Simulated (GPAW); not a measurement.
# Calculated records

```cif
data_mo4c
_symmetry_space_group_name_H-M 'P 1'
_symmetry_Int_Tables_number 1
_cell_length_a 2.7280
_cell_length_b 2.7280
_cell_length_c 22.3583
_cell_angle_alpha 90.000
_cell_angle_beta 90.000
_cell_angle_gamma 70.529
_cell_volume 156.87
loop_
_atom_site_label
_atom_site_type_symbol
_atom_site_fract_x
_atom_site_fract_y
_atom_site_fract_z
_atom_site_occupancy
Mo1 Mo 0.00000 0.00000 0.31308 1
Mo2 Mo 0.50000 0.50000 0.41271 1
Mo3 Mo 0.00000 0.00000 0.51189 1
Mo4 Mo 0.50000 0.50000 0.61678 1
C5 C 0.00000 0.00000 0.66720 1
_calc_subject 'STM contrast on C/Mo(110)'
_calc_method 'GPAW, PAW setups; slab in vacuum (and 1 further level or step)'
_calc_program 'GPAW 26.7.0'
_calc_settings_of_one_run 'mode pw, cutoff 500 eV, PBE, k mesh (12, 12), fermi-dirac smearing, smearing width 0.1 eV, nbands 160, dipole on, probe 4.8 Å, height 4 Å, STM (-2, -1, 1.5) V'
_calc_cost '3 runs, 67 min in all on 1 thread of Arm Neoverse V1, shared host (the runs of this entry)'
_calc_notes 'The images are of Tersoff-Hamann type: an s-wave tip, no tip-sample forces, heights closer than in a microscope. The in-plane lattice was kept as typed, which isn’t the functional’s own and leaves some strain; spin-orbit coupling and temperature are left out.'
_calc_work_function_upper_and_lower_face '6.399 and 4.588 eV'
_calc_dipole_along_the_normal '-0.0701 e Å'
_calc_corrugation_at_minus_2_v '0.212 Å'
_calc_corrugation_at_minus_1_v '0.240 Å'
_calc_corrugation_at_1p5_v '0.107 Å'
```

[Logs are printed without paths, hosts, clocks, repeated set-up lines and the standing remarks that a program may print on its own settings, such as how far it seeks lower states.]

[Hosts, paths, dates, database ids (printed as entryN), source tags and the programs' standing remarks are cut or masked in the printed files.]
